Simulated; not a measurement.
## Simulated STM of Pb(100)-(3x1) missing row

What would an STM show on Pb(100)-(3x1) missing row at several biases?

Method: plane-wave DFT, PBE-D3(BJ), built-in PAW, in the first sound run; inputs show where later runs differ.

## 1. The structure

The cell holds 11 atoms: 11 Pb. Cell: a = 10.501 Å, b = 3.500 Å, c = 24.425 Å, α = 90.0°, β = 90.0°, γ = 90.0°. Vacuum lies along c.

## 2. Relaxing the slab

The structure is relaxed first, because levels and dipoles at a surface follow the positions of the outer atoms.

The input, input.yaml:

```yaml
crystal:
  lattice:
    - [10.5005357006, 0.0, 0.0]
    - [0.0, 3.5001785669, 0.0]
    - [0.0, 0.0, 24.425]
  atoms:
    - { symbol: Pb, position: [0.16666667, 0.5, 0.3480040942] }
    - { symbol: Pb, position: [0.5, 0.5, 0.3480040942] }
    - { symbol: Pb, position: [0.83333333, 0.5, 0.3480040942] }
    - { symbol: Pb, position: [0.0, 0.0, 0.4493346981] }
    - { symbol: Pb, position: [0.33333333, 0.0, 0.4493346981] }
    - { symbol: Pb, position: [0.66666667, 0.0, 0.4493346981] }
    - { symbol: Pb, position: [0.16666667, 0.5, 0.5506653019] }
    - { symbol: Pb, position: [0.5, 0.5, 0.5506653019] }
    - { symbol: Pb, position: [0.83333333, 0.5, 0.5506653019] }
    - { symbol: Pb, position: [0.0, 0.0, 0.6519959058] }
    - { symbol: Pb, position: [0.33333333, 0.0, 0.6519959058] }
kpoints:
  mp_grid: { grid: [3, 8, 1] }
hamiltonian:
  xc: pbe
  dispersion: d3bj
scf:
  occupations: { method: fermi_dirac, width: 0.1 }
  convergence: { dr2_threshold: 1.0e-08 }
efield:
  axis: 3
  dipole_correction: true
  ramp_position: 0.97
  ramp_width: 0.06
relax:
  f_tol: 0.015
  max_steps: 90
  constraints: [{ sites: [0, 1, 2, 3, 4, 5] }]
output:
  write_potential: true
  write_density: true
  volumetric_format: npy
```

Started as:

```
$ dft run input.yaml --threads 4 --pin off --max-ram 6144MiB --backend cpu --events-out ev --progress --plain --runs-dir out
```

Numbers of over 12 decimals in the logs are rounded to 6 here.

The program printed:

```text
Engine: dft, x86_64-unknown-linux-gnu
Pseudopotentials: kind: paw
Pseudopotential: Pb, paw, valence charge 14, recommended cutoff 420 eV (normal), Pb.paw
Functional definition: PBE
  parameter kappa = 0.804
  parameter beta = 0.066725
  exchange = pbe_x(kappa = kappa, mu = beta*pi^2/3)
  correlation = pbe_c(beta = beta)
Crystal: 11 atoms, lattice volume = 897.710 Å³
Basis set: ecut = 420 eV, 17545 PW (Γ), exchange–correlation on 144×48×360 points (8 copies of the dense FFT grid, shifted against one another)
Bands: 93, of which v1, the nominal top of the filled ones, is band 77 counted from 1 (76 counted from 0)
Symmetry: 4 space group operations
Space group: Pmm2 (ITA 25), of the structure as read, at distance tolerance 9.6e-5 Å
k-points: 10 of 24
Non-local potential: Pb, projectors of the file, l = 0: 2, l = 1: 2, l = 2: 2, l = 3: 2
PAW form: soft (Blöchl's): semilocal exchange-correlation on the pseudo side does not see the compensation charge
PAW one-centre angular grid: Pb, 590 points (default); XC on 64 Gauss nodes
Initial density: superposition of atomic densities (neutral atoms: chi_scale 0, normalization atom), corrected by the library's trained network
Initial wavefunctions: pseudopotential atomic-orbital guess
Functional: x = pbe(κ = 0.804, μ = 0.219515), c = pbe(β = 0.066725)
SCF iter   1: F=—  HF=-130972.229828 eV  |F-HF|=—  |Δ(HF+E_count)|=         —  Δρ=1.30e-3  dr2=6.09e-2  ethr=1.77e-3  p=0.006 e·Å  D=1.11e-3 V/Å  ΔV_dip=-0.03 eV  dr2_dipole=9.67e-3  V_vac-E_F(+/−)=3.59/3.61 eV  ⟨swp⟩=7.7  Hψ=3785  notcnv=0
efield: sawtooth ramp at fractional position 0.9700 (set: `efield.ramp_position`, or a place that a band, a saddle search or an elastic batch's reference lends), width 0.0600; the density the first Hamiltonian is built on has a dipole p = 0.006 e·Å; the dipole correction subtracts the counter field D = 1.11e-3 V/Å, which shifts the + side's vacuum level by -0.03 eV against the − side's; the planar-averaged density in the ramp window peaks in size at 8.4e-6 e/Å³
preconditioner: auto → LDOS  [metal: Δε(μ)=0.041 eV  Ē_g=15.594 eV  σ=0.100 eV  W_gap=0.10  n_scr=118 (ndim 8)  ℏωp=15.4 eV  f_vac=0.558  D(μ)=6.30/eV (n_scr^D=22)  β→1.0]
SCF iter   2: F=—  HF=-130972.225914 eV  |F-HF|=—  |Δ(HF+E_count)|=   3.91e-3  Δρ=5.22e-4  dr2=4.30e-3  ethr=3.96e-5  p=0.018 e·Å  D=3.64e-3 V/Å  ΔV_dip=-0.09 eV  dr2_dipole=2.83e-4  V_vac-E_F(+/−)=3.67/3.75 eV  ⟨swp⟩=3.5  Hψ=2105  notcnv=0  defer=7
SCF iter   3: F=—  HF=-130972.226510 eV  |F-HF|=—  |Δ(HF+E_count)|=   5.96e-4  Δρ=3.69e-4  dr2=2.18e-3  ethr=2.79e-6  p=0.016 e·Å  D=3.29e-3 V/Å  ΔV_dip=-0.08 eV  dr2_dipole=1.06e-5  V_vac-E_F(+/−)=3.68/3.76 eV  ⟨swp⟩=2.0  Hψ=1757  notcnv=0  defer=7
SCF iter   4: F=—  HF=-130972.226020 eV  |F-HF|=—  |Δ(HF+E_count)|=   4.90e-4  Δρ=9.88e-5  dr2=1.80e-4  ethr=1.42e-6  p=0.016 e·Å  D=3.27e-3 V/Å  ΔV_dip=-0.08 eV  dr2_dipole=5.58e-6  V_vac-E_F(+/−)=3.68/3.76 eV  ⟨swp⟩=2.3  Hψ=1764  notcnv=0  defer=7
SCF iter   5: F=—  HF=-130972.225993 eV  |F-HF|=—  |Δ(HF+E_count)|=   2.76e-5  Δρ=3.55e-5  dr2=2.46e-5  ethr=1.17e-7  p=0.016 e·Å  D=3.30e-3 V/Å  ΔV_dip=-0.08 eV  dr2_dipole=1.14e-7  V_vac-E_F(+/−)=3.69/3.77 eV  ⟨swp⟩=3.0  Hψ=1868  notcnv=0  defer=7
SCF iter   6: F=—  HF=-130972.225928 eV  |F-HF|=—  |Δ(HF+E_count)|=   6.46e-5  Δρ=7.54e-6  dr2=1.13e-6  ethr=1.60e-8  p=0.016 e·Å  D=3.31e-3 V/Å  ΔV_dip=-0.08 eV  dr2_dipole=1.60e-8  V_vac-E_F(+/−)=3.69/3.77 eV  ⟨swp⟩=2.0  Hψ=1677  notcnv=0  defer=7
SCF iter   7: F=—  HF=-130972.226248 eV  |F-HF|=—  |Δ(HF+E_count)|=   3.20e-4  Δρ=2.18e-6  dr2=1.10e-7  ethr=7.31e-10  p=0.016 e·Å  D=3.31e-3 V/Å  ΔV_dip=-0.08 eV  dr2_dipole=4.15e-9  V_vac-E_F(+/−)=3.69/3.77 eV  ⟨swp⟩=2.0  Hψ=1719  notcnv=0  defer=7
SCF iter   8: F=—  HF=-130972.226248 eV  |F-HF|=—  |Δ(HF+E_count)|=   5.24e-8  Δρ=8.61e-7  dr2=1.65e-8  ethr=7.12e-11  p=0.016 e·Å  D=3.30e-3 V/Å  ΔV_dip=-0.08 eV  dr2_dipole=3.34e-11  V_vac-E_F(+/−)=3.69/3.77 eV  ⟨swp⟩=3.0  Hψ=1964  notcnv=0  defer=7
SCF iter   9: F=-130972.226248 eV  HF=-130972.226248 eV  |F-HF|=1.75e-10  |Δ(HF+E_count)|=   1.14e-8  Δρ=2.70e-7  dr2=1.56e-9  ethr=6.49e-12  p=0.016 e·Å  D=3.30e-3 V/Å  ΔV_dip=-0.08 eV  dr2_dipole=1.11e-10  V_vac-E_F(+/−)=3.69/3.77 eV  ⟨swp⟩=9.7  Hψ=6155  notcnv=0
SCF 1 converged in 9 iterations: F = -130972.226248 eV  dr2 = 1.56e-9
  greatest PAW one-centre occupation: 0.979 electrons in one spin orbital (limit 2), on the Pb atom at site 9 (counted from 0), in its partial waves of l = 2
relax step   1: F+E_penalty+E_count = -130972.22624797 eV  Δ(F+E_penalty+E_count) = +0.000e0 eV  max|allowed force component| = 3.019e-1 eV/Å  Δτ_max = 0.0000 Å  (9 SCF iters, accepted)
Initial density: handed on by an earlier stage of this run
Initial wavefunctions: those handed on with the density
iter 1 solved again at ethr=1.30e-5 eV; its pass at ethr=3.10e-3 eV (dr2=2.01e-2 eV) is discarded
SCF iter   1: F=—  HF=-130972.266967 eV  |F-HF|=—  |Δ(HF+E_count)|=         —  Δρ=6.22e-4  dr2=2.14e-2  ethr=1.30e-5  p=0.016 e·Å  D=3.30e-3 V/Å  ΔV_dip=-0.08 eV  dr2_dipole=4.98e-3  V_vac-E_F(+/−)=3.70/3.78 eV  ⟨swp⟩=2.1  Hψ=3190  notcnv=0  defer=9
efield: sawtooth ramp at fractional position 0.9700 (set: `efield.ramp_position`, or a place that a band, a saddle search or an elastic batch's reference lends), width 0.0600; the density the first Hamiltonian is built on has a dipole p = 0.016 e·Å; the dipole correction subtracts the counter field D = 3.30e-3 V/Å, which shifts the + side's vacuum level by -0.08 eV against the − side's; the planar-averaged density in the ramp window peaks in size at 4.9e-7 e/Å³
preconditioner: auto → LDOS  [metal: Δε(μ)=0.052 eV  Ē_g=15.592 eV  σ=0.100 eV  W_gap=0.13  n_scr=118 (ndim 8)  ℏωp=15.4 eV  f_vac=0.558  D(μ)=6.63/eV (n_scr^D=22)  β→1.0]
SCF iter   2: F=—  HF=-130972.265182 eV  |F-HF|=—  |Δ(HF+E_count)|=   1.79e-3  Δρ=1.70e-4  dr2=1.07e-3  ethr=1.30e-5  p=0.012 e·Å  D=2.47e-3 V/Å  ΔV_dip=-0.06 eV  dr2_dipole=3.50e-4  V_vac-E_F(+/−)=3.72/3.78 eV  ⟨swp⟩=1.9  Hψ=961  notcnv=0  defer=9
SCF iter   3: F=—  HF=-130972.265234 eV  |F-HF|=—  |Δ(HF+E_count)|=   5.22e-5  Δρ=1.24e-4  dr2=2.16e-4  ethr=6.92e-7  p=0.012 e·Å  D=2.45e-3 V/Å  ΔV_dip=-0.06 eV  dr2_dipole=4.03e-5  V_vac-E_F(+/−)=3.72/3.78 eV  ⟨swp⟩=2.3  Hψ=1705  notcnv=0  defer=9
SCF iter   4: F=—  HF=-130972.265189 eV  |F-HF|=—  |Δ(HF+E_count)|=   4.51e-5  Δρ=1.99e-5  dr2=7.95e-6  ethr=1.40e-7  p=0.013 e·Å  D=2.57e-3 V/Å  ΔV_dip=-0.06 eV  dr2_dipole=1.35e-6  V_vac-E_F(+/−)=3.71/3.78 eV  ⟨swp⟩=2.0  Hψ=1708  notcnv=0  defer=9
[...]
SCF 3 converged in 7 iterations: F = -130972.278663 eV  dr2 = 8.22e-9
  greatest PAW one-centre occupation: 0.978 electrons in one spin orbital (limit 2), on the Pb atom at site 5 (counted from 0), in its partial waves of l = 2
relax step   3: F+E_penalty+E_count = -130972.27866331 eV  Δ(F+E_penalty+E_count) = -1.320e-2 eV  max|allowed force component| = 4.531e-2 eV/Å  Δτ_max = 0.0439 Å  (7 SCF iters, accepted)
[...]
relax step   4: F+E_penalty+E_count = -130972.26492764 eV  Δ(F+E_penalty+E_count) = +1.374e-2 eV  max|allowed force component| = 1.907e-1 eV/Å  Δτ_max = 0.0964 Å  (8 SCF iters, rejected (line search))
SCF iter   1: F=—  HF=-130972.280885 eV  |F-HF|=—  |Δ(HF+E_count)|=         —  Δρ=5.32e-4  dr2=7.13e-3  ethr=3.53e-5  p=0.004 e·Å  D=8.31e-4 V/Å  ΔV_dip=-0.02 eV  dr2_dipole=1.26e-3  V_vac-E_F(+/−)=3.75/3.77 eV  ⟨swp⟩=5.5  Hψ=2629  notcnv=0  defer=10
efield: sawtooth ramp at fractional position 0.9700 (set: `efield.ramp_position`, or a place that a band, a saddle search or an elastic batch's reference lends), width 0.0600; the density the first Hamiltonian is built on has a dipole p = 0.004 e·Å; the dipole correction subtracts the counter field D = 8.31e-4 V/Å, which shifts the + side's vacuum level by -0.02 eV against the − side's; the planar-averaged density in the ramp window peaks in size at 3.3e-7 e/Å³
preconditioner: auto → LDOS  [metal: Δε(μ)=0.023 eV  Ē_g=15.609 eV  σ=0.100 eV  W_gap=0.06  n_scr=118 (ndim 8)  ℏωp=15.4 eV  f_vac=0.560  D(μ)=6.53/eV (n_scr^D=22)  β→1.0]
SCF iter   2: F=—  HF=-130972.280427 eV  |F-HF|=—  |Δ(HF+E_count)|=   4.58e-4  Δρ=1.43e-4  dr2=8.57e-4  ethr=4.63e-6  p=0.009 e·Å  D=1.91e-3 V/Å  ΔV_dip=-0.05 eV  dr2_dipole=2.40e-4  V_vac-E_F(+/−)=3.74/3.78 eV  ⟨swp⟩=2.0  Hψ=1246  notcnv=0  defer=10
SCF iter   3: F=—  HF=-130972.280428 eV  |F-HF|=—  |Δ(HF+E_count)|=   8.21e-7  Δρ=8.32e-5  dr2=1.39e-4  ethr=5.56e-7  p=0.009 e·Å  D=1.86e-3 V/Å  ΔV_dip=-0.05 eV  dr2_dipole=9.03e-6  V_vac-E_F(+/−)=3.73/3.78 eV  ⟨swp⟩=2.0  Hψ=1697  notcnv=0  defer=10
SCF iter   4: F=—  HF=-130972.280405 eV  |F-HF|=—  |Δ(HF+E_count)|=   2.31e-5  Δρ=2.69e-5  dr2=1.78e-5  ethr=9.05e-8  p=0.009 e·Å  D=1.79e-3 V/Å  ΔV_dip=-0.04 eV  dr2_dipole=3.36e-6  V_vac-E_F(+/−)=3.74/3.78 eV  ⟨swp⟩=2.0  Hψ=1715  notcnv=0  defer=10
SCF iter   5: F=—  HF=-130972.280368 eV  |F-HF|=—  |Δ(HF+E_count)|=   3.64e-5  Δρ=9.15e-6  dr2=2.08e-6  ethr=1.15e-8  p=0.009 e·Å  D=1.79e-3 V/Å  ΔV_dip=-0.04 eV  dr2_dipole=5.91e-7  V_vac-E_F(+/−)=3.74/3.78 eV  ⟨swp⟩=2.8  Hψ=1690  notcnv=0  defer=10
SCF iter   6: F=—  HF=-130972.280700 eV  |F-HF|=—  |Δ(HF+E_count)|=   3.31e-4  Δρ=1.96e-6  dr2=8.12e-8  ethr=1.35e-9  p=0.009 e·Å  D=1.78e-3 V/Å  ΔV_dip=-0.04 eV  dr2_dipole=1.86e-9  V_vac-E_F(+/−)=3.74/3.78 eV  ⟨swp⟩=2.5  Hψ=1743  notcnv=0  defer=10
SCF iter   7: F=—  HF=-130972.280700 eV  |F-HF|=—  |Δ(HF+E_count)|=   3.79e-8  Δρ=6.46e-7  dr2=1.19e-8  ethr=6.49e-12  p=0.009 e·Å  D=1.78e-3 V/Å  ΔV_dip=-0.04 eV  dr2_dipole=5.91e-10  V_vac-E_F(+/−)=3.74/3.78 eV  ⟨swp⟩=10.5  Hψ=6840  notcnv=0
SCF iter   8: F=-130972.280700 eV  HF=-130972.280700 eV  |F-HF|=3.93e-10  |Δ(HF+E_count)|=   6.21e-9  Δρ=2.86e-7  dr2=1.38e-9  ethr=6.49e-12  p=0.009 e·Å  D=1.78e-3 V/Å  ΔV_dip=-0.04 eV  dr2_dipole=6.85e-13  V_vac-E_F(+/−)=3.74/3.78 eV  ⟨swp⟩=9.2  Hψ=6087  notcnv=0
SCF 5 converged in 8 iterations: F = -130972.280700 eV  dr2 = 1.38e-9
relax step   5: F+E_penalty+E_count = -130972.28069959 eV  Δ(F+E_penalty+E_count) = -2.036e-3 eV  max|allowed force component| = 1.362e-2 eV/Å  Δτ_max = 0.0215 Å  (8 SCF iters, accepted)
NSCF: frozen V_eff on 10 k-points
the band table was solved once a step of the walk had ended and its energy, with any forces and stress, was formed, with the checks that follow a solve (4482 applications of the Hamiltonian). They found nothing against the state; the energy, forces and stress were not computed again (output.eigenvalues in the input reference)
WARN: The output density's exchange-correlation potential varies sharply where the density is thin. Do not read a vacuum level from v_tot or v_xc, or from such a field of the output density. On a cell that repeats whose density bears no net charge and no dipole along the vacuum's axis use v_es (v_loc + v_h of the components); under efield.dipole_correction with no amplitude use v_es + v_field, which holds any externa [...]
SCF converged after 8 iterations
Free energy (F): -130972.280700 eV
Harris-Foulkes:  -130972.280700 eV  (|F-HF|=3.93e-10)
Internal energy: -130972.071962 eV  (E = F + TS)
E sigma→0 (E₀):  -130972.176331 eV
Entropy (-TS):   -0.208737 eV (-18.976 meV/atom)
Fermi energy:    1.731222 eV
Dipole field:    D = 0.001781 V/Å  (p = 0.008837 e·Å, saw-weighted, corrected)
Work function:   Φ+ = 3.7354 eV   Φ− = 3.7790 eV
Levels:          The Fermi level and band energies are counted from a zero that moves with the ramp; work functions are not
--- Per-component energies (eV) ---
  E_band       = -1819.707269
  E_kinetic    = 3171.255387
  E_local      = -104007.897136  (includes V_loc(G=0)·N_el)
  E_nonlocal   = 3844.618955
  E_hartree    = 50152.380497
  E_xc         = -2423.391566
  E_vxc        = -1450.239537  (∫ρ·V_xc dr)
  E_paw        = -114461.169720  (= ΣΔE_a)
  E_vpaw       = -3682.293021  (= ΣTr[D̂ρ^β])
  E_aug_tail   = 0.000535  (compensation charges beyond the density's cutoff)
  E_efield     = 0.000008  (sawtooth field / dipole correction)
  E_vefield    = 0.086767  (∫n·V_field dr)
  E_ewald      = 32755.286256
  E_disp       = -3.155178  (pairwise vdW)
  E_smearing   = -0.208737  (= −TS)
  E_closure    = -0.000000  (closes the sum)
  Σ components = -130972.280700   (vs F -130972.280700, Δ=0.00e0)
--- Forces (eV/Å), atoms counted from 1 ---
  atom   1  Pb     0.00000000     0.00000000     0.10038661
  atom   2  Pb    -0.02007025     0.00000000     0.17882626
  atom   3  Pb     0.02007025     0.00000000     0.17882626
  atom   4  Pb    -0.14308675     0.00000000    -0.14351321
  atom   5  Pb     0.14308675     0.00000000    -0.14351321
  atom   6  Pb    -0.00000000     0.00000000    -0.17226517
  atom   7  Pb     0.00000000     0.00000000     0.01361756
  atom   8  Pb    -0.00378056     0.00000000     0.00484620
  atom   9  Pb     0.00378056     0.00000000     0.00484620
  atom  10  Pb     0.00921090     0.00000000    -0.01102744
  atom  11  Pb    -0.00921090     0.00000000    -0.01102744
  max |Σ_I F_I| component: 2.61e-6 eV/Å
--- Band table (eV; the first three rows and the last of 10) ---
  k-point 0: bands = [... 73 lower, 0.9412, 1.2135, 1.6898, 2.3267, 3.2891, 3.3676, 3.4178, 4.2792, ... 12 higher]
  k-point 1: bands = [... 73 lower, 1.0055, 1.3534, 1.6022, 2.3614, 2.6594, 3.0453, 3.0841, 3.4776, ... 12 higher]
  k-point 2: bands = [... 73 lower, 0.8898, 1.1851, 1.4470, 1.5240, 1.6676, 1.7395, 2.0835, 2.2332, ... 12 higher]
  k-point 9: bands = [... 73 lower, -0.1675, -0.0437, -0.0018, 0.1223, 1.1563, 1.7684, 2.2692, 2.7002, ... 12 higher]
--- Relaxed structure (5 steps of the walk, 4 accepted, 0 SCFs on fresh bases) ---
  F+E_penalty+E_count = -130972.28069959 eV   max|allowed force component| = 1.362e-2 eV/Å
  atoms:
    - { symbol: Pb, position: [0.166667, 0.5, 0.348004] }
    - { symbol: Pb, position: [0.500000, 0.5, 0.348004] }
    - { symbol: Pb, position: [0.833333, 0.5, 0.348004] }
    - { symbol: Pb, position: [1.6666666607429387e-9, 0.0, 0.449335] }
    - { symbol: Pb, position: [0.333333, 0.0, 0.449335] }
    - { symbol: Pb, position: [0.666667, 0.0, 0.449335] }
    - { symbol: Pb, position: [0.166667, 0.5, 0.553141] }
    - { symbol: Pb, position: [0.494381, 0.5, 0.555971] }
    - { symbol: Pb, position: [0.838952, 0.5, 0.555971] }
    - { symbol: Pb, position: [0.00637922, 0.0, 0.650241] }
    - { symbol: Pb, position: [0.326954, 0.0, 0.650241] }
```

Wall time 82 s (4 threads of AMD EPYC 7R13 (Zen 3), shared host); peak memory 2 GiB.

Step by step:

```
step  energy less that of the first step (eV)  largest force component (eV/Å)
   1                                   0.0000                          0.3019
   2                                  -0.0392                          0.0816
   3                                  -0.0524                          0.0453
   4                                  -0.0387                          0.1907
   5                                  -0.0545                          0.0136
```

Relaxation step 4 was tried and not accepted.

The run keeps the 4 symmetry operations that it works with, so distortions that break them were not tested.

The atoms that moved most (Å):

| atom | dx | dy | dz | length |
| --- | --- | --- | --- | --- |
| Pb9 | 0.059 | 0.000 | 0.130 | 0.142 |
| Pb8 | -0.059 | 0.000 | 0.130 | 0.142 |
| Pb10 | 0.067 | 0.000 | -0.043 | 0.080 |
| Pb11 | -0.067 | 0.000 | -0.043 | 0.080 |
| Pb7 | 0.000 | 0.000 | 0.060 | 0.060 |

This step gave:

| Quantity | Value |
| --- | --- |
| energy at zero smearing | -130972.1763 eV |
| work function, upper face | 3.735 eV |
| work function, lower face | 3.779 eV |
| dipole along the normal | 0.008837 e·Å |
| step between the vacuum levels | -0.04351 eV |

The relaxation took 5 steps and lowered the energy by 0.054 eV; the largest force on the free atoms ends at 0.014 eV/Å.

The work function of the upper face is 3.74 eV.

[end of part 1 of 3]

[Logs are printed without paths, hosts, clocks, repeated set-up lines and the standing remarks that a program may print on its own settings, such as how far it seeks lower states.]

[Hosts, paths, dates, database ids (printed as entryN), source tags and the programs' standing remarks are cut or masked in the printed files.]
